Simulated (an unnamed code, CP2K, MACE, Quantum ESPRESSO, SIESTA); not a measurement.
# Structure and levels of Si/Ge (001) superlattice, 8 and 8 atomic planes, on Ge (64 atoms) across programs

What does relaxation change in Si/Ge (001) superlattice, 8 and 8 atomic planes, on Ge (64 atoms), and how far do other programs agree with plane waves on the relaxed cell?

All numbers are calculated, not measured.

## 1. The cell

The cell holds 64 atoms (32 Si and 32 Ge), with edges of 8.15, 8.15 and 20.60 Å. Recipe: Diamond or zinc-blende (001) planes, four atoms a plane, in-plane lattice constant that of Ge (5.76 Å); 8 planes of Si and 8 of Ge, plane spacings from the elastic response (2 C12/C11 taken as 0.76); not relaxed, displaced by a Gaussian of 0.015 Å. Lattice constants are starting values near those of PBE. Then the atoms were relaxed with MACE MPA-0 medium in the fixed cell. Then the third cell vector's length and the atoms were relaxed with Quantum ESPRESSO, PBE on a coarser mesh. That run stopped short of its end. Edges are those after relaxation.

## 2. The relaxation

QE (plane waves, 45/270 Ry; k-points Γ) took 18 geometry steps and stopped short of its thresholds. It started from the geometry that MACE MPA-0 medium had relaxed.

Wall time 60 min (4 MPI ranks of Arm Neoverse V2, shared host); peak memory 0.36 GiB.

|  | before | after |
| --- | --- | --- |
| a (Å) | 8.146 | 8.146 |
| b (Å) | 8.146 | 8.146 |
| c (Å) | 22.016 | 20.597 |
| volume (Å³/atom) | 22.826 | 21.355 |
| Ge-Ge bonds under 2.88 Å | 56 at 2.495 Å | 56 at 2.476 Å |
| Si-Si bonds under 2.77 Å | 56 at 2.423 Å | 56 at 2.349 Å |
| Ge-Si bonds under 2.83 Å | 16 at 2.453 Å | 16 at 2.400 Å |

Atoms moved by 0.14 Å r.m.s. and 0.22 Å at most, measured in fractional coordinates of the final cell, with the common shift taken off.

## 3. Structure of the relaxed cell

Density 3.92 g/cm³, 21.36 Å³ an atom.

g(r), total and by pair (bins of 0.1 Å):

| r (Å) | total | Ge-Ge | Ge-Si | Si-Si |
| --- | --- | --- | --- | --- |
| 2.25 | 0.00 | 0.00 | 0.00 | 0.00 |
| 2.35 | 5.81 | 0.00 | 0.75 | 21.70 |
| 2.45 | 5.94 | 19.40 | 2.17 | 0.00 |
| 2.55 | 0.00 | 0.00 | 0.00 | 0.00 |
| 2.65 | 0.00 | 0.00 | 0.00 | 0.00 |
| 2.75 | 0.00 | 0.00 | 0.00 | 0.00 |
| 2.85 | 0.00 | 0.00 | 0.00 | 0.00 |
| 2.95 | 0.00 | 0.00 | 0.00 | 0.00 |
| 3.05 | 0.00 | 0.00 | 0.00 | 0.00 |
| 3.15 | 0.00 | 0.00 | 0.00 | 0.00 |
| 3.25 | 0.00 | 0.00 | 0.00 | 0.00 |
| 3.35 | 0.00 | 0.00 | 0.00 | 0.00 |
| 3.45 | 0.00 | 0.00 | 0.00 | 0.00 |
| 3.55 | 0.00 | 0.00 | 0.00 | 0.00 |
| 3.65 | 1.53 | 0.00 | 0.00 | 6.13 |
| 3.75 | 2.70 | 0.00 | 1.04 | 8.73 |
| 3.85 | 0.65 | 0.00 | 1.31 | 0.00 |
| 3.95 | 1.32 | 0.00 | 2.17 | 0.94 |
| 4.05 | 8.31 | 20.80 | 0.00 | 12.50 |
| 4.15 | 0.49 | 0.00 | 0.97 | 0.00 |
| 4.25 | 0.00 | 0.00 | 0.00 | 0.00 |
| 4.35 | 0.00 | 0.00 | 0.00 | 0.00 |
| 4.45 | 0.43 | 0.00 | 0.87 | 0.00 |
| 4.55 | 0.41 | 0.00 | 0.81 | 0.00 |
| 4.65 | 1.93 | 1.57 | 0.00 | 6.14 |
| 4.75 | 5.49 | 12.70 | 1.52 | 6.18 |
| 4.85 | 0.18 | 0.00 | 0.36 | 0.00 |
| 4.95 | 0.00 | 0.00 | 0.00 | 0.00 |
| 5.05 | 0.17 | 0.00 | 0.33 | 0.00 |
| 5.15 | 0.00 | 0.00 | 0.00 | 0.00 |
| 5.25 | 0.15 | 0.00 | 0.30 | 0.00 |
| 5.35 | 0.00 | 0.00 | 0.00 | 0.00 |
| 5.45 | 0.00 | 0.00 | 0.00 | 0.00 |
| 5.55 | 0.14 | 0.00 | 0.28 | 0.00 |
| 5.65 | 0.27 | 1.07 | 0.00 | 0.00 |
| 5.75 | 3.33 | 4.08 | 0.00 | 9.23 |
| 5.85 | 0.50 | 0.00 | 1.00 | 0.00 |
| 5.95 | 0.07 | 0.00 | 0.15 | 0.00 |
| 6.05 | 0.40 | 0.00 | 0.79 | 0.00 |
| 6.15 | 2.13 | 1.78 | 0.91 | 4.91 |
| 6.25 | 2.71 | 5.65 | 1.06 | 3.07 |
| 6.35 | 0.33 | 0.00 | 0.66 | 0.00 |
| 6.45 | 0.00 | 0.00 | 0.00 | 0.00 |
| 6.55 | 0.60 | 0.00 | 1.19 | 0.00 |

Bonds by pair of elements; cutoffs follow the first minimum of g(r), held within bounds set by covalent radii, and pairs that aren't listed don't count as bonded:

| pair A-B | cutoff (Å) | bonds | mean length (Å) | spread (Å) | shortest (Å) | B about A | A about B |
| --- | --- | --- | --- | --- | --- | --- | --- |
| Ge-Ge | 2.88 | 56 | 2.48 | 0.019 | 2.45 | 3.5 | 3.5 |
| Ge-Si | 2.83 | 16 | 2.4 | 0 | 2.4 | 0.5 | 0.5 |
| Si-Si | 2.77 | 56 | 2.35 | 0.015 | 2.32 | 3.5 | 3.5 |

How many atoms have how many bonded neighbours:

| element | mean | 4 |
| --- | --- | --- |
| Ge | 4 | 32 |
| Si | 4 | 32 |

Bond angles (no mean is given where the spread exceeds 20°):

| angle | count | mean (°) | spread (°) |
| --- | --- | --- | --- |
| Si-Si-Si | 152 | 110 | 7.8 |
| Ge-Ge-Ge | 152 | 110 | 1.2 |
| Ge-Si-Si | 32 | 106 | 0.2 |
| Ge-Ge-Si | 32 | 108 | 0.2 |
| Ge-Si-Ge | 8 | 116 | 0 |

Rings of the network by King's shortest-path rule, up to 12 atoms, one path for each pair of neighbours; H, halogens, alkali and alkaline-earth atoms are left out, and the last column divides by all other atoms, bonded or not:

| ring size (atoms) | rings | per network atom |
| --- | --- | --- |
| 6 | 127 | 1.98 |

First main peaks of g(r), for some of the pairs, lie near 2.48 Å (Ge-Ge), 2.41 Å (Ge-Si) and 2.34 Å (Si-Si). By these cutoffs all Ge atoms have 4 and all Si atoms have 4 bonded neighbours. The Si-Si-Si angle averages 110° with a spread of 8°. All rings counted have 6 atoms.

## 4. The plane-wave reference

Quantum ESPRESSO 7.5: Kohn-Sham DFT, PBE, GBRV 1.5 ultrasoft pseudopotentials, plane waves. Its input for the relaxed cell:

```
&control
  calculation = 'scf'
  pseudo_dir = './pseudo'
  outdir = './tmp'
  disk_io = 'none'
  tprnfor = .true.
  tstress = .true.
/
&system
  ibrav = 0
  nat = 64
  ntyp = 2
  ecutwfc = 45
  ecutrho = 270
  occupations = 'smearing'
  smearing = 'fd'
  degauss = 0.000735
/
&electrons
  conv_thr = 1.3e-08
  electron_maxstep = 100
  mixing_beta = 0.7
  mixing_mode = 'plain'
  diagonalization = 'david'
/
ATOMIC_SPECIES
Si 28.085 Si.upf
Ge 72.630 Ge.upf
CELL_PARAMETERS angstrom
8.14587 0.00000 0.00000
0.00000 8.14587 0.00000
0.00000 0.00000 20.59704
ATOMIC_POSITIONS crystal
Si 0.00009 0.00033 0.00954
Si 0.25008 0.00064 0.06829
Si 0.24992 0.25056 0.12470
[... 59 atom lines left out ...]
Ge 0.99996 0.50019 0.74187
Ge 0.25004 0.50066 0.81178
K_POINTS automatic
2 2 1 0 0 0
```

Elapsed: 38 min, on 4 MPI ranks of Arm Neoverse V2, shared host; peak memory 7 GiB.

## 5. Side by side

CPU times are from a shared host and are rough.

| level | basis or training data | k-points | own r.m.s. force (meV/Å) | difference from the reference (meV/Å) | pressure (GPa) | Kohn-Sham gap (eV) | CPU time | memory (GiB) |
| --- | --- | --- | --- | --- | --- | --- | --- | --- |
| QE, PBE | plane waves, 45/270 Ry | 2×2×1 | 158 | - | 1.90 | 0.27 | 2.6 h | 7 |
| CP2K TZV2P, PBE | TZV2P-UZH, GTH-PBE potentials, 350 Ry | Γ | 14 | 166 | 3.85 | 0.21 | - | - |
| SIESTA DZP, PBE | DZP orbitals, shift 0.01 Ry, mesh 400 Ry | 2×2×1 | 147 | 44 | 2.84 | 0.28 | - | - |

The gap is the spacing of the highest filled and lowest empty Kohn-Sham level on the mesh; a dash marks partly filled levels, a spacing under 0.15 eV or a method without such levels.

## 6. What came out

Relaxation changes the volume by -6.4 % and moves atoms by up to 0.22 Å; the edges change unevenly, by +0.0, +0.0 and -6.4 %. The reference finds an r.m.s. force of 158 meV/Å there and a pressure of 1.90 GPa, on a denser mesh than the relaxation's. Forces differ from the reference's by 44 meV/Å (SIESTA DZP, PBE) and 166 meV/Å (CP2K TZV2P, PBE).

Pressures lie +0.9 GPa (SIESTA DZP, PBE) and +2.0 GPa (CP2K TZV2P, PBE) from the reference's. The highest filled and lowest empty levels lie 0.27 eV apart in the reference, against 0.28 eV in SIESTA DZP, PBE and 0.21 eV in CP2K TZV2P, PBE. By these cutoffs all Ge atoms have 4 and all Si atoms have 4 bonded neighbours.

**Limits.** The relaxation stopped short, so the geometry isn't a minimum. Gaps are read on the mesh, which holds the band edges only if they fold onto it, and semilocal functionals tend to put them under measured ones. The DFT levels don't share one k-mesh. The DFT levels differ in spin treatment or smearing. The plane-wave runs aren't exact: their cutoffs and mesh weren't converged further here. SIESTA's automatically made basis is far from complete, and its potentials were converted by us (checked for H, C, O, Si, Ge and Ca alone). Spin–orbit coupling is left out.

[Logs are printed without paths, hosts, clocks, repeated set-up lines and the standing remarks that a program may print on its own settings, such as how far it seeks lower states.]

[Hosts, paths, dates, database ids (printed as entryN), source tags and the programs' standing remarks are cut or masked in the printed files.]
